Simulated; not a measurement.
## Ag(111) / 5.0 Å vacuum / Ag(111): how fine must the k-mesh be?

How does the current of Ag(111) / 5.0 Å vacuum / Ag(111) move with the k-mesh?

Calculated with an electronic-structure code; plane-wave DFT, PBE, PAW files; density and current solved under bias between two reservoirs (Landauer), atoms on ideal sites.

Report form: the programs' logs are mostly left out.

**1. The starting structure**

The cell holds 22 atoms: 22 Ag. Its edges and angles: a = 2.889 Å, b = 2.889 Å, c = 66.183 Å, α = 90.0°, β = 90.0°, γ = 120.0°. It derives from Ag. Regions: left lead, 11 atoms (11 Ag); right lead, 11 atoms (11 Ag). Vacuum lies along c.

**2. Transmission mesh of span 12 Å**

This rung takes 4×4 points for the density and 6×6 for the transmission; the ladder names a rung by the width, 12 Å, that the transmission's count times the spacing of lattice rows has to reach. The coarsest rung comes first, to see how wrong a quick look can be.

Contents of input.yaml:

```yaml
crystal:
  lattice:
    - [2.8893797293, 0.0, 0.0]
    - [-1.4446898646, 2.5022762467, 0.0]
    - [0.0, 0.0, 66.1833733993]
  atoms:
    - { symbol: Ag, position: [0.0, 0.0, 0.1057667453] }
    - { symbol: Ag, position: [0.3333333333, 0.6666666667, 0.141412687] }
    - { symbol: Ag, position: [0.6666666667, 0.3333333333, 0.1770586287] }
    - { symbol: Ag, position: [0.0, 0.0, 0.2127045705] }
    - { symbol: Ag, position: [0.3333333333, 0.6666666667, 0.2483505122] }
    - { symbol: Ag, position: [0.6666666667, 0.3333333333, 0.2839964539] }
    - { symbol: Ag, position: [0.0, 0.0, 0.3196423956] }
    - { symbol: Ag, position: [0.3333333333, 0.6666666667, 0.3552883373] }
    - { symbol: Ag, position: [0.6666666667, 0.3333333333, 0.390934279] }
    - { symbol: Ag, position: [0.0, 0.0, 0.4265802207] }
    - { symbol: Ag, position: [0.3333333333, 0.6666666667, 0.4622261624] }
    - { symbol: Ag, position: [0.0, 0.0, 0.5377738376] }
    - { symbol: Ag, position: [0.3333333333, 0.6666666667, 0.5734197793] }
    - { symbol: Ag, position: [0.6666666667, 0.3333333333, 0.609065721] }
    - { symbol: Ag, position: [0.0, 0.0, 0.6447116627] }
    - { symbol: Ag, position: [0.3333333333, 0.6666666667, 0.6803576044] }
    - { symbol: Ag, position: [0.6666666667, 0.3333333333, 0.7160035461] }
    - { symbol: Ag, position: [0.0, 0.0, 0.7516494878] }
    - { symbol: Ag, position: [0.3333333333, 0.6666666667, 0.7872954295] }
    - { symbol: Ag, position: [0.6666666667, 0.3333333333, 0.8229413713] }
    - { symbol: Ag, position: [0.0, 0.0, 0.858587313] }
    - { symbol: Ag, position: [0.3333333333, 0.6666666667, 0.8942332547] }
kpoints:
  mp_grid: { grid: [4, 4, 1] }
hamiltonian:
  xc: pbe
scf:
  occupations: { method: fermi_dirac, width: 0.1 }
  max_iter: 80
output:
  current_voltage:
    leads: [[4, 5], [15, 16]]
    bias: [0.5]
    kmesh: [6, 6]
    de: 0.036
    electrode_ends: [10, 11]
  write_potential: true
  write_density: true
  volumetric_format: npy
```

Launch:

```bash
$ dft run input.yaml --threads 4 --pin off --max-ram 15360MiB --backend cpu --events-out ev --progress --plain --runs-dir out
```

It took 99 s on 4 threads of Arm Neoverse V1, shared host; peak memory 2.7 GiB; 6 min of CPU time.

The run finished; it serves as a test, and its numbers are not taken as the result.

**3. Transmission mesh of span 25 Å**

This rung takes 8×8 points for the density and 10×10 for the transmission; the ladder names a rung by the width, 25 Å, that the transmission's count times the spacing of lattice rows has to reach.

Changes to input.yaml since step 2:

```diff
@@ -29,3 +29,3 @@
 kpoints:
-  mp_grid: { grid: [4, 4, 1] }
+  mp_grid: { grid: [8, 8, 1] }
 hamiltonian:
@@ -39,3 +39,3 @@
     bias: [0.5]
-    kmesh: [6, 6]
+    kmesh: [10, 10]
     de: 0.036
```

Wall time 3.3 min (4 threads); peak memory 3.6 GiB.

The run finished; it serves as a test, and its numbers are not taken as the result.

**4. Transmission mesh of span 50 Å**

This rung takes 8×8 points for the density and 20×20 for the transmission; the ladder names a rung by the width, 50 Å, that the transmission's count times the spacing of lattice rows has to reach.

Changes to input.yaml since step 3:

```diff
@@ -39,3 +39,3 @@
     bias: [0.5]
-    kmesh: [10, 10]
+    kmesh: [20, 20]
     de: 0.036
```

Run time: 3.8 min. Hardware: 4 threads; peak memory 3.6 GiB; 14 min of CPU time.

This step gave:

| Property | Result |
| --- | --- |
| free energy | -166990.4527 eV |
| energy at zero smearing | -166990.3267 eV |
| Fermi energy | 12.65 eV |
| conductance at 0 V | 7.28e13 S/m² |
| conductance at 0 V per cell | 0.06793 G₀ |
| current at 0.5 V | 2.33e-6 A |
| voltage drop at 0.5 V | 0.4741 V |
| cell area | 7.230 Å² |
| I/V at the lowest positive bias, per cell | 0.06007 G₀ |

Cell area 7.230 Å². Table of current through one cell, I by bias:

```
bias (V)  current through one cell, I (μA)
   0.000                                 0
   0.500                              2.33
```

Curves for up to five of the biases; the window between the two Fermi levels is ±V/2. The transmission per spin, zone mean by energy, zero at the mean Fermi level; read off at these points:

```
energy (eV)     0 V   0.5 V
     -0.540       -  0.0465
     -0.504       -  0.0477
     -0.468       -  0.0488
     -0.432       -  0.0495
     -0.396       -  0.0471
     -0.360       -  0.0485
     -0.324       -  0.0499
     -0.288  0.0590  0.0514
     -0.252  0.0607  0.0530
     -0.216  0.0621  0.0546
     -0.180  0.0619  0.0563
     -0.144  0.0593  0.0581
     -0.108  0.0613  0.0598
     -0.072  0.0633  0.0613
     -0.036  0.0655  0.0623
      0.000  0.0678  0.0583
      0.036  0.0702  0.0601
      0.072  0.0728  0.0619
      0.108  0.0755  0.0635
      0.144  0.0785  0.0642
      0.180  0.0815  0.0595
      0.216  0.0841  0.0614
      0.252  0.0748  0.0633
      0.288  0.0777  0.0653
      0.324       -  0.0674
      0.360       -  0.0697
      0.396       -  0.0720
      0.432       -  0.0745
      0.468       -  0.0771
      0.504       -  0.0797
      0.540       -  0.0824
```

Table of open channels of the leads at 0 V, zone mean by energy, zero at the Fermi level:

```
energy (eV)  channels left  channels right
     -0.288          0.818           0.818
     -0.252          0.818           0.818
     -0.216          0.818           0.818
     -0.180          0.818           0.818
     -0.144          0.802           0.802
     -0.108          0.802           0.802
     -0.072          0.802           0.802
     -0.036          0.802           0.802
      0.000          0.802           0.802
      0.036          0.802           0.802
      0.072          0.802           0.802
      0.108          0.802           0.802
      0.144          0.802           0.802
      0.180          0.802           0.802
      0.216          0.802           0.802
      0.252          0.802           0.802
      0.288          0.802           0.802
```

The Hartree potential energy less that at 0 V, planar mean, 0.5 V by z:

```
z (Å)  Hartree potential energy less that at 0 V, planar mean, 0.5 V (eV)
    0                                                            -0.00638
    2                                                              0.0853
    4                                                               0.176
    6                                                               0.244
    8                                                               0.247
   10                                                               0.247
   12                                                               0.245
   14                                                               0.244
   16                                                               0.241
   18                                                               0.235
   20                                                               0.233
   22                                                               0.235
   24                                                               0.237
   26                                                               0.238
   28                                                               0.245
   30                                                               0.235
   32                                                               0.192
   34                                                              -0.128
   36                                                              -0.228
   38                                                              -0.246
   40                                                              -0.235
   42                                                              -0.232
   44                                                              -0.235
   46                                                              -0.237
   48                                                              -0.240
   50                                                              -0.244
   52                                                              -0.247
   54                                                              -0.247
   56                                                              -0.248
   58                                                              -0.250
   60                                                              -0.249
   62                                                              -0.195
   64                                                              -0.106
   66                                                             -0.0148
```

The biased cycles converged, and the potential of a lead differs from one period to the next by at most 46 meV, within some hundredths of an eV as wanted.

**5. Transmission mesh of span 90 Å**

This rung takes 12×12 points for the density and 36×36 for the transmission; the ladder names a rung by the width, 90 Å, that the transmission's count times the spacing of lattice rows has to reach.

Changes to input.yaml since step 4:

```diff
@@ -29,3 +29,3 @@
 kpoints:
-  mp_grid: { grid: [8, 8, 1] }
+  mp_grid: { grid: [12, 12, 1] }
 hamiltonian:
@@ -39,3 +39,3 @@
     bias: [0.5]
-    kmesh: [20, 20]
+    kmesh: [36, 36]
     de: 0.036
```

Wall time 8.5 min (4 threads); peak memory 4.3 GiB.

Numbers from this step:

* free energy: -166990.6951 eV
* energy at zero smearing: -166990.5788 eV
* Fermi energy: 12.67 eV
* conductance at 0 V: 6.94e13 S/m²
* conductance at 0 V per cell: 0.06479 G₀
* current at 0.5 V: 2.22e-6 A
* voltage drop at 0.5 V: 0.4699 V
* I/V at the lowest positive bias, per cell: 0.05722 G₀

Cell area 7.230 Å². The current through one cell, I by bias:

```
bias (V)  current through one cell, I (μA)
   0.000                                 0
   0.500                              2.22
```

Curves for up to five of the biases; the window between the two Fermi levels is ±V/2. Table of transmission per spin, zone mean by energy, zero at the mean Fermi level; read off at these points:

```
energy (eV)     0 V   0.5 V
     -0.540       -  0.0439
     -0.504       -  0.0450
     -0.468       -  0.0459
     -0.432       -  0.0462
     -0.396       -  0.0473
     -0.360       -  0.0477
     -0.324       -  0.0490
     -0.288  0.0549  0.0503
     -0.252  0.0562  0.0516
     -0.216  0.0570  0.0525
     -0.180  0.0579  0.0516
     -0.144  0.0586  0.0530
     -0.108  0.0602  0.0544
     -0.072  0.0621  0.0545
     -0.036  0.0639  0.0562
      0.000  0.0656  0.0578
      0.036  0.0656  0.0594
      0.072  0.0654  0.0606
      0.108  0.0675  0.0604
      0.144  0.0692  0.0593
      0.180  0.0694  0.0603
      0.216  0.0718  0.0621
      0.252  0.0744  0.0639
      0.288  0.0771  0.0651
      0.324       -  0.0657
      0.360       -  0.0677
      0.396       -  0.0696
      0.432       -  0.0702
      0.468       -  0.0688
      0.504       -  0.0704
      0.540       -  0.0677
```

Table of open channels of the leads at 0 V, zone mean by energy, zero at the Fermi level:

```
energy (eV)  channels left  channels right
     -0.288          0.785           0.785
     -0.252          0.785           0.785
     -0.216          0.785           0.785
     -0.180          0.785           0.785
     -0.144          0.785           0.785
     -0.108          0.780           0.780
     -0.072          0.780           0.780
     -0.036          0.780           0.780
      0.000          0.789           0.789
      0.036          0.817           0.817
      0.072          0.836           0.836
      0.108          0.836           0.836
      0.144          0.836           0.836
      0.180          0.831           0.831
      0.216          0.831           0.831
      0.252          0.831           0.831
      0.288          0.831           0.831
```

Table of Hartree potential energy less that at 0 V, planar mean, 0.5 V by z:

```
z (Å)  Hartree potential energy less that at 0 V, planar mean, 0.5 V (eV)
    0                                                            -0.00844
    2                                                              0.0861
    4                                                               0.180
    6                                                               0.248
    8                                                               0.248
   10                                                               0.249
   12                                                               0.246
   14                                                               0.246
   16                                                               0.242
   18                                                               0.239
   20                                                               0.236
   22                                                               0.236
   24                                                               0.234
   26                                                               0.236
   28                                                               0.240
   30                                                               0.228
   32                                                               0.175
   34                                                              -0.122
   36                                                              -0.222
   38                                                              -0.238
   40                                                              -0.233
   42                                                              -0.228
   44                                                              -0.232
   46                                                              -0.234
   48                                                              -0.239
   50                                                              -0.243
   52                                                              -0.247
   54                                                              -0.247
   56                                                              -0.249
   58                                                              -0.251
   60                                                              -0.253
   62                                                              -0.202
   64                                                              -0.111
   66                                                             -0.0171
```

The conductance at 0 V is 6.9e13 S/m², 4.6 % under the 7.3e13 S/m² of the last finished run.

**6. The ladder**

This step: plane-wave DFT, PBE, PAW files; density and current solved under bias between two reservoirs (Landauer), atoms on ideal sites; current against the mesh across the current.

The current at 0.5 V by span of the transmission's mesh:

```
span of the transmission's mesh (Å)  current at 0.5 V (μA)
                               12.0                   2.37
                               25.0                   2.49
                               50.0                   2.33
                               90.0                   2.22
```

The conductance at 0 V by span of the transmission's mesh:

```
span of the transmission's mesh (Å)  conductance at 0 V (S/m²)
                               12.0                     6.8e13
                               25.0                     7.8e13
                               50.0                     7.3e13
                               90.0                     6.9e13
```

**7. Outcome**

```json
{
 "current at 0.5 V, least span asked of the mesh across the current 50 Å": "2.327 µA",
 "current at 0.5 V, least span asked of the mesh across the current 90 Å": "2.217 µA"
}
```

What this shows: Over the ladder the current at 0.5 V spans 12 %. Against the dearest finished run (8.5 min), the cheapest (99 s) is 7.1 % off in the current and the next-dearest (3.8 min) 5.0 %. The dearest run is a reference, not a converged limit. Both meshes change along the ladder, but the two middle rungs share the density's mesh: between them the current moves by 6.6 %, the effect of the transmission's mesh alone. On every other k-point the current of the dearest run differs by up to 1.5 % (at 0.5 V), a sign, though no proof, that the mesh serves. The drop across the junction at 0.5 V runs from 0.470 to 0.486 V, and the leads' misfit from 42 to 46 meV.

[Logs are printed without paths, hosts, clocks, repeated set-up lines and the standing remarks that a program may print on its own settings, such as how far it seeks lower states.]

[Hosts, paths, dates, database ids (printed as entryN), source tags and the programs' standing remarks are cut or masked in the printed files.]
